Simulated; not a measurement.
# BAs (model cell, started as NiAs type): from the cell to its phonons, part 2 of 2

How does BAs (model cell, started as NiAs type) vibrate, and is this structure a minimum?

DFT PBE, scalar-relativistic, plane waves, PAW; PAW set soft_1.

So far. Step 4 (Relaxing to small forces for the phonons): The forces vanish by symmetry and the pressure is 0.000 GPa, within the tolerances set. The cell now holds 12.56 Å³/atom. The relaxed cell has a = 3.267, c = 5.435 Å (conventional setting).

The structure was built from a prototype and need not be the compound's stable phase.

### 5. Linear response at the zone centre

The zone centre comes first: it holds the modes that light can see, as far as symmetry allows. No field response is asked, since the mesh shows no gap.

The input, input.yaml:

```yaml
crystal:
  lattice:
    - [3.2668255796, 0.0, 0.0]
    - [-1.6334127898, 2.8291539417, 0.0]
    - [0.0, 0.0, 5.4348732879]
  atoms:
    - { symbol: B, position: [0.0, 0.0, 0.0] }
    - { symbol: B, position: [0.0, 0.0, 0.5] }
    - { symbol: As, position: [0.3333333333, 0.6666666667, 0.25] }
    - { symbol: As, position: [0.6666666667, 0.3333333333, 0.75] }
kpoints:
  mp_grid: { grid: [15, 15, 8] }
hamiltonian:
  xc: pbe
  pseudopotentials: { kind: paw, paw: { folder: soft_1 } }
scf:
  occupations: { method: methfessel_paxton, width: 0.2 }
output:
  eigenvalues: true
phonons:
  method: dfpt
```

On the command line:

```sh
> dft run input.yaml --threads 4 --pin off --max-ram 10240MiB --backend cpu --events-out ev --progress --plain --runs-dir out
```

Numbers of over 12 decimals in the logs are rounded to 6 here.

The log of the run:

```text
[...]
Crystal: 4 atoms, lattice volume = 50.231 Å³
Basis set: ecut = 420 eV, 1003 PW (Γ), exchange–correlation on 48×48×80 points (8 copies of the dense FFT grid, shifted against one another)
Bands: 22, of which v1, the nominal top of the filled ones, is band 18 counted from 1 (17 counted from 0)
Symmetry: 24 space group operations
k-points: 488 of 1800 (irreducible under 2 space group operations, time reversal used)
[...]
SCF iter   1: F=—  HF=-10020.693938 eV  |F-HF|=—  |Δ(HF+E_count)|=         —  Δρ=4.73e-2  dr2=1.68e0  ethr=3.10e-3  ⟨swp⟩=5.0  Hψ=42851  notcnv=0
[...]
SCF iter  10: F=-10020.227651 eV  HF=-10020.227651 eV  |F-HF|=0.00e0  |Δ(HF+E_count)|=  1.09e-11  S|Δr|=    0.00e0  Δρ=8.58e-8  dr2=4.03e-12  ethr=1.00e-12  ⟨swp⟩=5.4  Hψ=49147  notcnv=0
SCF 1 converged in 10 iterations: F = -10020.227651 eV  dr2 = 4.03e-12
[...]
DFPT response loops at Γ: preconditioner auto → Kerker (q_TF=auto, 2.581 Å⁻¹) (partly filled bands, converged f_vac=0.000); β = 1.00, the filter's whole step (`scf.mixing.beta` (0.50) is not read by the response loops under this deck's `scf.mixing.preconditioner`; to damp them name `kerker` or `kerker_dos`, under which they read `scf.mixing.beta`, and type it under 1.00, their step now; both keys bind the ground state too); Broyden in place of MSR1
SCF converged after 10 iterations
[...]
Free energy (F): -10020.227651 eV
[...]
Internal energy: -10020.228703 eV  (E = F + TS)
E sigma→0 (E₀):  -10020.227914 eV
Entropy (-TS):   0.001053 eV (0.263 meV/atom)
Fermi energy:    12.148763 eV
[...]
--- Band table (eV; the first three rows and the last of 488) ---
  k-point 0: bands = [... 14 lower, 11.4134, 12.2817, 13.4706, 13.4706, 14.2955, 14.6915, 14.6915, 15.5430]
  k-point 1: bands = [... 14 lower, 11.4670, 11.5593, 13.3291, 13.3291, 14.5745, 14.8127, 14.8127, 15.5321]
  k-point 2: bands = [... 14 lower, 11.6255, 11.6255, 12.9985, 12.9985, 14.9149, 15.1115, 15.1115, 15.4948]
  k-point 487: bands = [... 14 lower, 6.2503, 8.1646, 9.1020, 10.1346, 11.3006, 14.7237, 17.0012, 17.5633]
--- Phonons (Γ-DFPT): 4 representative perturbations + reference, on 488 of 1800 k-points (Σ response iterations 13) ---
  k mesh reduced under 2 symmetry operations, with k and −k counted as one. Each operation leaves every solved perturbation unchanged. A smaller set is not used because it would not reduce the number of displacements times k-points to solve
  ASR residual: 2.484e-5 → 0.000e0 eV/Å²; symmetrization residual: 3.882e-6 eV/Å²
  ASR residual per site (eV/Å²): 1.64e-5 1.64e-5 2.48e-5 2.48e-5
  Γ frequencies (cm⁻¹): -277.34 -211.69 -211.69 0.00 0.00 0.00 115.57 115.57 209.68 211.55 211.55 264.92
  non-analytic LO–TO correction: not included (Born effective charges unavailable; polar crystals: no LO–TO splitting at Γ)
```

It took 64 s on 4 threads of Arm Neoverse V1, shared host; peak memory 2 GiB.

In the SCF lines HF is the Harris–Foulkes energy and dr2 the Hartree energy of the density residual, in eV; the loop may stop once dr2 is under the threshold and the program's other checks hold. Hψ counts applications of the Hamiltonian.

Numbers from this step:

* sum-rule residual before enforcement: 2.48e-5 eV/Å²
* point group: 6/mmm
* highest optical mode at the zone centre (no LO-TO term): 264.9 cm⁻¹
* lowest optical zone-centre mode: -277.3 cm⁻¹

Patterns of degenerate modes are one choice out of their space. The modes at Γ (shares of kinetic energy by element, %) (negative means imaginary):

| mode | frequency (cm⁻¹) | symmetry | B % | As % |
| --- | --- | --- | --- | --- |
| 1 | -277.3 | A2u | 87 | 13 |
| 2 | -211.7 | E2u | 100 | 0 |
| 3 | -211.7 | E2u | 100 | 0 |
| 4 | 0.0 | acoustic | 13 | 87 |
| 5 | 0.0 | acoustic | 13 | 87 |
| 6 | 0.0 | acoustic | 13 | 87 |
| 7 | 115.6 | E2g | 0 | 100 |
| 8 | 115.6 | E2g | 0 | 100 |
| 9 | 209.7 | B1g | 0 | 100 |
| 10 | 211.6 | E1u | 87 | 13 |
| 11 | 211.6 | E1u | 87 | 13 |
| 12 | 264.9 | B2u | 100 | 0 |

Displacements in mode 1 (-277.3 cm⁻¹), the largest set to 1:
```
B1   0.00  0.00  1.00
B2   0.00  0.00  1.00
As3  0.00  0.00 -0.14
As4  0.00  0.00 -0.14
```

Displacements in mode 12 (264.9 cm⁻¹), the largest set to 1:
```
B1   0.00  0.00  1.00
B2   0.00  0.00 -1.00
As3  0.00  0.00  0.00
As4  0.00  0.00  0.00
```

Before it was imposed, the acoustic sum rule was missed by 2.5e-5 eV/Å². Small misses are needed for a sound result but don't prove that mesh and cutoff are converged. The lowest optical mode is imaginary, 277.3i cm⁻¹, so the energy falls along it.

### 6. Phonons on a q mesh

Stability and thermal properties need the whole zone. Linear response on a 3×3×2 q mesh gives force constants as far as a supercell of that size would.

Edit input.yaml of step 5 so:

```diff
@@ -21 +21,9 @@
   method: dfpt
+  qmesh: [3, 3, 2]
+  temperatures: { t_max: 1000, t_step: 50 }
+  qpath:
+    path:
+      - [[0.0, 0.0, 0.0], [0.5, 0.0, 0.0], [0.33333333, 0.33333333, 0.0], [0.0, 0.0, 0.0], [0.0, 0.0, 0.5], [0.5, 0.0, 0.5], [0.33333333, 0.33333333, 0.5], [0.0, 0.0, 0.5]]
+      - [[0.5, 0.0, 0.5], [0.5, 0.0, 0.0]]
+      - [[0.33333333, 0.33333333, 0.5], [0.33333333, 0.33333333, 0.0]]
+    npoints: 10
```

The log of the run:

```text
Warning: phonons: the dynamical matrix that this run interpolates holds no multipole term above the dipole-dipole one, and a site of this crystal is no centre of inversion, so its interpolated transverse optical and acoustic branches and sound speeds can stay off near Gamma, and the density of states and the thermodynamics with them. What a run solves at a wave vector of phonons.qpoints, Gamma apart, where the deck admits one, is free of this, and under fd what a larger phonons.supercell samples
[...]
Crystal: 4 atoms, lattice volume = 50.231 Å³
Basis set: ecut = 420 eV, 1003 PW (Γ), exchange–correlation on 48×48×80 points (8 copies of the dense FFT grid, shifted against one another)
Bands: 22, of which v1, the nominal top of the filled ones, is band 18 counted from 1 (17 counted from 0)
Symmetry: 24 space group operations
k-points: 135 of 1800
[...]
SCF iter   1: F=—  HF=-10020.693946 eV  |F-HF|=—  |Δ(HF+E_count)|=         —  Δρ=4.73e-2  dr2=1.68e0  ethr=3.10e-3  ⟨swp⟩=5.0  Hψ=11777  notcnv=0
[...]
SCF iter  10: F=-10020.227651 eV  HF=-10020.227651 eV  |F-HF|=0.00e0  |Δ(HF+E_count)|=  9.09e-12  S|Δr|=    0.00e0  Δρ=8.59e-8  dr2=4.04e-12  ethr=1.00e-12  ⟨swp⟩=5.5  Hψ=13525  notcnv=0
SCF 1 converged in 10 iterations: F = -10020.227651 eV  dr2 = 4.04e-12
[...]
SCF iter   1: F=—  HF=-10020.227651 eV  |F-HF|=—  |Δ(HF+E_count)|=         —  Δρ=2.41e-7  dr2=1.54e-11  ethr=1.77e-8  ⟨swp⟩=2.9  Hψ=19998  notcnv=0
eigensolver tolerance schedule: the retry pair's looser diagonalisation over-reported the residual by 413185.42 of it (diagonalisation noise at an unbounded share of the residual, at the tolerance the schedule requests for it); recorded, not acted on — ethr = c·dr2/N_el stays at c = 1.0e-1
[...]
SCF iter   2: F=—  HF=-10020.227651 eV  |F-HF|=—  |Δ(HF+E_count)|=   6.40e-8  S|Δr|=    0.00e0  Δρ=9.08e-8  dr2=3.98e-12  ethr=1.00e-12  ⟨swp⟩=2.6  Hψ=13048  notcnv=0
[...]
SCF iter   4: F=-10020.227651 eV  HF=-10020.227651 eV  |F-HF|=1.82e-12  |Δ(HF+E_count)|=  1.82e-12  S|Δr|=    0.00e0  Δρ=3.86e-8  dr2=6.05e-13  ethr=1.00e-12  ⟨swp⟩=2.4  Hψ=6193  notcnv=0
SCF 2 converged in 4 iterations: F = -10020.227651 eV  dr2 = 6.05e-13
phonons: the bands overlap, so this run is a metal and interpolates without the dipole-dipole term. If the crystal is really an insulator or semiconductor, its LO-TO splitting is missing
NSCF: frozen V_eff on 135 k-points
[...]
DFPT response loops at q = (0, 0, 0) (fractional): preconditioner auto → Kerker (q_TF=auto, 2.581 Å⁻¹) (partly filled bands, converged f_vac=0.000); β = 1.00, the filter's whole step (`scf.mixing.beta` (0.50) is not read by the response loops under this deck's `scf.mixing.preconditioner`; to damp them name `kerker` or `kerker_dos`, under which they read `scf.mixing.beta`, and type it under 1.00, their step now; both keys bind the ground state too); Broyden in place of MSR1
[...]
SCF converged after 10 iterations
[...]
Free energy (F): -10020.227651 eV
[...]
Internal energy: -10020.228703 eV  (E = F + TS)
E sigma→0 (E₀):  -10020.227914 eV
Entropy (-TS):   0.001053 eV (0.263 meV/atom)
Fermi energy:    12.148763 eV
[...]
--- Band table (eV; the first three rows and the last of 135) ---
  k-point 0: bands = [... 14 lower, 11.4134, 12.2817, 13.4706, 13.4706, 14.2955, 14.6915, 14.6915, 15.5430]
  k-point 1: bands = [... 14 lower, 11.4670, 11.5593, 13.3291, 13.3291, 14.5745, 14.8127, 14.8127, 15.5321]
  k-point 2: bands = [... 14 lower, 11.6255, 11.6255, 12.9985, 12.9985, 14.9149, 15.1115, 15.1115, 15.4948]
  k-point 134: bands = [... 14 lower, 5.4099, 5.4099, 12.0183, 12.0183, 12.6182, 12.6182, 14.2582, 14.2582]
--- Phonons (Γ-DFPT): 4 representative perturbations + reference (Σ response iterations 12) ---
  ASR residual: 2.311e-5 → 0.000e0 eV/Å²; symmetrization residual: 2.860e-7 eV/Å²
  ASR residual per site (eV/Å²): 1.63e-5 1.63e-5 2.31e-5 2.31e-5
[...]
--- Phonons (arbitrary-q DFPT): 6 irreducible q on the 3×3×2 mesh ---
  q = [0.0000, 0.0000, 0.0000] (star 1, of the zone-centre solve; hermiticity 7.74e-8, symmetrization 2.72e-12): -277.34 -211.69 -211.69 -0.00 -0.00 0.00 115.57 115.57 209.68 211.55 211.55 264.92
  q = [0.0000, 0.0000, -0.5000] (star 1, 4 solved perturbations in 1135 linear systems a pass and spin channel, the states on 488 of 1800 k-point pairs; hermiticity 5.62e-8, symmetrization 8.27e-12): -204.29 -204.29 -65.14 -65.14 -65.14 -65.14 169.03 169.03 169.03 169.03 182.35 182.35
[...]
sum rule: each row above includes the acoustic sum rule's correction from the zone centre's row sums; it moved no ω² by more than (0.64 cm⁻¹)²
  mesh force constants: q→R imaginary residual 0.00e0; ASR residual 2.311e-5 → 0.000e0 eV/Å²; symmetrization residual 2.818e-15 eV/Å²
  interpolated dispersion: 93 rows × 12 modes
  density of states and harmonic sums: on the 24×24×12 q-mesh, interpolated from the force constants of a 3×3×2 supercell (no non-analytic term)
  largest difference from the sums on the solved wave vectors: F 1.08e-1 eV, S 1.49e-4 and C_V 4.13e-5 eV/K
  zero-point energy: 0.123426 eV/cell   skipped modes (ω ≤ 0): 708, of them read as no rigid motion or as one in doubt: 705 (1.522e0 modes/cell left out, lowest -310.13 cm⁻¹)   left out of the sums: 1.27e-1 of the cell's modes: C_V's classical limit lies that fraction below 3 k_B per atom; for a crystal, a wire or a layer, F and S can be off by more, and a phonons.interpolated_qmesh denser along its periods is the remedy for the sampling
```

It took 7.5 min on 4 threads; peak memory 2.9 GiB; 29 min of CPU time.

Numbers from this step:

```yaml
sum_rule_residual_before_enforcement: 2.31e-5 eV/Å²
lowest_frequency_on_the_path: -310.1 cm⁻¹
highest_frequency_on_the_path_or_at_a_solved_wavevector: 417.9 cm⁻¹
lowest_mode_on_the_q_mesh_acoustic_modes_at_gamma_apart: -310.1 cm⁻¹
```

Frequencies (cm⁻¹) solved at each irreducible wavevector; negative means imaginary. Frequencies by wavevector, by row:

| q in reciprocal lattice units | star | mode 1 | mode 2 | mode 3 | mode 4 | mode 10 | mode 11 | mode 12 |
| --- | --- | --- | --- | --- | --- | --- | --- | --- |
| 0 0 0 | 1 | -277.3 | -211.7 | -211.7 | 0 | 211.6 | 211.6 | 264.9 |
| 0 0 -0.5 | 1 | -204.3 | -204.3 | -65.1 | -65.1 | 169 | 182.3 | 182.3 |
| 0 0.3333 0 | 6 | -282 | 71.2 | 91.3 | 126.1 | 285.9 | 294.8 | 389.6 |
| 0 0.3333 -0.5 | 6 | -142.2 | -142.2 | 65.9 | 65.9 | 223.6 | 304.9 | 304.9 |
| 0.3333 0.3333 0 | 2 | -310.1 | 97 | 97 | 118.4 | 299.8 | 309.8 | 309.8 |
| 0.3333 0.3333 -0.5 | 2 | -130.6 | -130.6 | 63.4 | 63.4 | 293.8 | 363.6 | 363.6 |

Interpolated from a 3×3×2 q mesh. Phonon branches along the path, in cm⁻¹:

| point | branch 1 | branch 2 | branch 3 | branch 4 | branch 9 | branch 10 | branch 11 | branch 12 |
| --- | --- | --- | --- | --- | --- | --- | --- | --- |
| Γ | -277 | -212 | -212 | 0 | 210 | 212 | 212 | 265 |
| halfway | -279 | -66 | 74 | 77 | 204 | 267 | 290 | 350 |
| M | -287 | 60 | 106 | 126 | 263 | 291 | 352 | 418 |
| halfway | -298 | 64 | 113 | 130 | 262 | 292 | 341 | 379 |
| K | -310 | 97 | 97 | 118 | 299 | 300 | 310 | 310 |
| halfway | -282 | 77 | 96 | 114 | 233 | 266 | 307 | 354 |
| Γ | -277 | -212 | -212 | 0 | 210 | 212 | 212 | 265 |
| halfway | -268 | -166 | -166 | 14 | 127 | 206 | 206 | 244 |
| A | -204 | -204 | -65 | -65 | 169 | 169 | 182 | 182 |
| halfway | -160 | -160 | 83 | 83 | 200 | 200 | 263 | 263 |
| L | -130 | -130 | 62 | 62 | 252 | 252 | 347 | 347 |
| halfway | -130 | -130 | 63 | 63 | 273 | 273 | 355 | 355 |
| H | -131 | -131 | 63 | 63 | 294 | 294 | 364 | 364 |
| halfway | -152 | -152 | 73 | 73 | 216 | 216 | 282 | 282 |
| A | -204 | -204 | -65 | -65 | 169 | 169 | 182 | 182 |
| jump to L | -130 | -130 | 62 | 62 | 252 | 252 | 347 | 347 |
| halfway | -252 | 37 | 114 | 118 | 263 | 270 | 344 | 388 |
| M | -287 | 60 | 106 | 126 | 263 | 291 | 352 | 418 |
| jump to H | -131 | -131 | 63 | 63 | 294 | 294 | 364 | 364 |
| halfway | -264 | 78 | 78 | 95 | 289 | 289 | 343 | 343 |
| K | -310 | 97 | 97 | 118 | 299 | 300 | 310 | 310 |

The phonon density of states has structure finer than the step of the table below, so its rows give means over 25 cm⁻¹, whole bins alone (the curve runs from -315 to 415 cm⁻¹). Peaks (cm⁻¹: height): -275.0: 0.0191, 65.0: 0.0475, 135.0: 0.0519, 265.0: 0.0551, 345.0: 0.0268.

Tetrahedra on a 24×24×12 mesh, mean over bins of 10 cm-1. Interpolated from a 3×3×2 q mesh. Table of phonon density of states by wavenumber; means over each step:

wavenumber (cm⁻¹), phonon density of states (1/cm⁻¹/cell) and a bar:
```
     -300     0.0040 #
     -275     0.0139 ########
     -250     0.0075 ####
     -225     0.0051 ##
     -200     0.0047 ##
     -175     0.0045 #
     -150     0.0045 #
     -125     0.0041 #
     -100     0.0036 #
      -75     0.0032 
      -50     0.0026 
      -25     0.0025 
        0     0.0027 
       25     0.0050 ##
       50     0.0226 ###############
       75     0.0348 #######################
      100     0.0335 ######################
      125     0.0434 #############################
      150     0.0441 ##############################
      175     0.0337 #######################
      200     0.0329 ######################
      225     0.0284 ###################
      250     0.0350 #######################
      275     0.0353 ########################
      300     0.0187 ############
      325     0.0159 ##########
      350     0.0221 ##############
      375     0.0081 ####
      400     0.0030
```

The partial phonon density of states has structure finer than the step of the table below, so its rows give means over 20 cm⁻¹, whole bins alone (the curve runs from -320 to 440 cm⁻¹). Peaks (cm⁻¹: height): As 62.5: 0.0389, 134.2: 0.0437; B -276.5: 0.0161, -214.4: 0.00826, 263.1: 0.0463, 344.3: 0.0247.

Phonopy on the run's constants, 19x19x11 mesh, Gaussian sigma 5.4 cm-1. Interpolated from a 3×3×2 q mesh. The partial phonon density of states by wavenumber; means over each step; values in 1/cm⁻¹/cell:

| wavenumber (cm⁻¹) | As | B |
| --- | --- | --- |
| -300 | 7.1e-5 | 0.00381 |
| -280 | 0.00101 | 0.0133 |
| -260 | 8.8e-4 | 0.00880 |
| -240 | 5.2e-4 | 0.00504 |
| -220 | 6.9e-4 | 0.00559 |
| -200 | 3.8e-4 | 0.00319 |
| -180 | 5.4e-4 | 0.00363 |
| -160 | 9.3e-4 | 0.00549 |
| -140 | 3.0e-4 | 0.00213 |
| -120 | 5.5e-4 | 0.00294 |
| -100 | 0.00188 | 0.00473 |
| -80 | 7.1e-4 | 0.00229 |
| -60 | 4.8e-4 | 0.00138 |
| -40 | 4.0e-4 | 8.3e-4 |
| -20 | 5.0e-4 | 5.4e-4 |
| 0 | 8.4e-4 | 3.9e-4 |
| 20 | 0.00288 | 8.4e-4 |
| 40 | 0.0114 | 0.00248 |
| 60 | 0.0330 | 0.00350 |
| 80 | 0.0260 | 0.00392 |
| 100 | 0.0298 | 0.00489 |
| 120 | 0.0360 | 0.00471 |
| 140 | 0.0399 | 0.00745 |
| 160 | 0.0327 | 0.00749 |
| 180 | 0.0243 | 0.00785 |
| 200 | 0.0226 | 0.0105 |
| 220 | 0.0140 | 0.0157 |
| 240 | 0.00647 | 0.0213 |
| 260 | 0.00535 | 0.0378 |
| 280 | 0.00256 | 0.0274 |
| 300 | 0.00130 | 0.0175 |
| 320 | 3.3e-4 | 0.0133 |
| 340 | 2.9e-4 | 0.0224 |
| 360 | 1.9e-4 | 0.0168 |
| 380 | 9.1e-5 | 0.00612 |
| 400 | 4.3e-5 | 0.00310 |
| 420 | 6.2e-6 | 6.3e-4 |

Symmetry leaves 6 wavevectors to solve. The lowest mode among them, the acoustic zeros apart, lies at q = (0.333, 0.333, 0) and is imaginary, 310.1i cm⁻¹, so the energy falls along it.

### 7. Isotope substitution

An isotope changes the mass and not the force constants, so no new electronic calculation is needed; the shifts show which modes move this element.

The same force constants with the mass of B changed from 10.810 to 10.013 u (phonopy, no LO-TO term). Both lists are sorted by frequency; levels can cross, so a row need not hold one and the same mode. Modes under 3 cm⁻¹ are left out. Isotope shifts, by row, the first 40 of 45 rows:

| q | rank | natural mass (cm⁻¹) | changed mass (cm⁻¹) |
| --- | --- | --- | --- |
| 0 0 0 | 1 | -277.3 | -286.8 |
| 0 0 0 | 2 | -211.7 | -220 |
| 0 0 0 | 3 | -211.7 | -220 |
| 0 0 0 | 7 | 115.6 | 115.6 |
| 0 0 0 | 8 | 115.6 | 115.6 |
| 0 0 0 | 9 | 209.7 | 209.7 |
| 0 0 0 | 10 | 211.6 | 218.8 |
| 0 0 0 | 11 | 211.6 | 218.8 |
| 0 0 0 | 12 | 264.9 | 275.3 |
| 0 0 -0.5 | 1 | -204.3 | -210.2 |
| 0 0 -0.5 | 2 | -204.3 | -210.2 |
| 0 0 -0.5 | 3 | -65.14 | -66.3 |
| 0 0 -0.5 | 4 | -65.14 | -66.3 |
| 0 0 -0.5 | 5 | -65.14 | -66.3 |
| 0 0 -0.5 | 6 | -65.14 | -66.3 |
| 0 0 -0.5 | 7 | 169 | 172.6 |
| 0 0 -0.5 | 8 | 169 | 172.6 |
| 0 0 -0.5 | 9 | 169 | 172.6 |
| 0 0 -0.5 | 10 | 169 | 172.6 |
| 0 0 -0.5 | 11 | 182.3 | 184.1 |
| 0 0 -0.5 | 12 | 182.3 | 184.1 |
| 0 0.3333 0 | 1 | -282 | -292.2 |
| 0 0.3333 0 | 2 | 71.15 | 71.34 |
| 0 0.3333 0 | 3 | 91.28 | 91.37 |
| 0 0.3333 0 | 4 | 126.1 | 129.1 |
| 0 0.3333 0 | 5 | 128.6 | 131.1 |
| 0 0.3333 0 | 6 | 143.9 | 144.4 |
| 0 0.3333 0 | 7 | 164.8 | 164.9 |
| 0 0.3333 0 | 8 | 182.5 | 182.9 |
| 0 0.3333 0 | 9 | 271.5 | 280.8 |
| 0 0.3333 0 | 10 | 285.9 | 296.9 |
| 0 0.3333 0 | 11 | 294.8 | 304.8 |
| 0 0.3333 0 | 12 | 389.6 | 404.7 |
| 0 0.3333 -0.5 | 1 | -142.2 | -146.8 |
| 0 0.3333 -0.5 | 2 | -142.2 | -146.8 |
| 0 0.3333 -0.5 | 3 | 65.94 | 66.01 |
| 0 0.3333 -0.5 | 4 | 65.94 | 66.01 |
| 0 0.3333 -0.5 | 5 | 121.7 | 122.1 |
| 0 0.3333 -0.5 | 6 | 121.7 | 122.1 |
| 0 0.3333 -0.5 | 7 | 209.3 | 210.7 |

A mode of this element alone would shift by +3.90 %. The highest zone-centre frequency without the field goes from 264.9 to 275.3 cm⁻¹ (+3.9 %).

### 8. What came out

```
space group after relaxation (within 0.01 Å)            : P6_3/mmc
volume per atom                                         : 12.6 Å³
electronic character                                    : no gap on this mesh
highest optical mode at the zone centre (no LO-TO term) : 265 cm⁻¹
lowest optical zone-centre mode                         : -277 cm⁻¹
lowest mode on the q mesh (acoustic modes at Γ apart)   : -310 cm⁻¹
highest frequency on the path or at a solved wavevector : 418 cm⁻¹
imaginary modes on the 3×3×2 q mesh                     : yes
```

**Reading.** Modes are clearly imaginary (beyond 10i cm⁻¹) at 6 of the 6 irreducible wavevectors, most at q = (0.333, 0.333, 0) (310.1i cm⁻¹), so this structure is not a minimum of the energy. The optical modes at Γ span -277 to 265 cm⁻¹ (negative means imaginary). The highest mode in this list at Γ, 264.9 cm⁻¹, is mostly motion of B (100 % of the kinetic energy). With no gap, or one that is small against the smearing, the frequencies hang on the k mesh and the smearing, most of all near Kohn anomalies. The starting cell was built on a prototype and not taken from a measurement, so the phase need not exist. These are harmonic frequencies at zero temperature: anharmonic shifts, linewidths and thermal expansion are left out.

[Logs are printed without paths, hosts, clocks, repeated set-up lines and the standing remarks that a program may print on its own settings, such as how far it seeks lower states.]

[Hosts, paths, dates, database ids (printed as entryN), source tags and the programs' standing remarks are cut or masked in the printed files.]
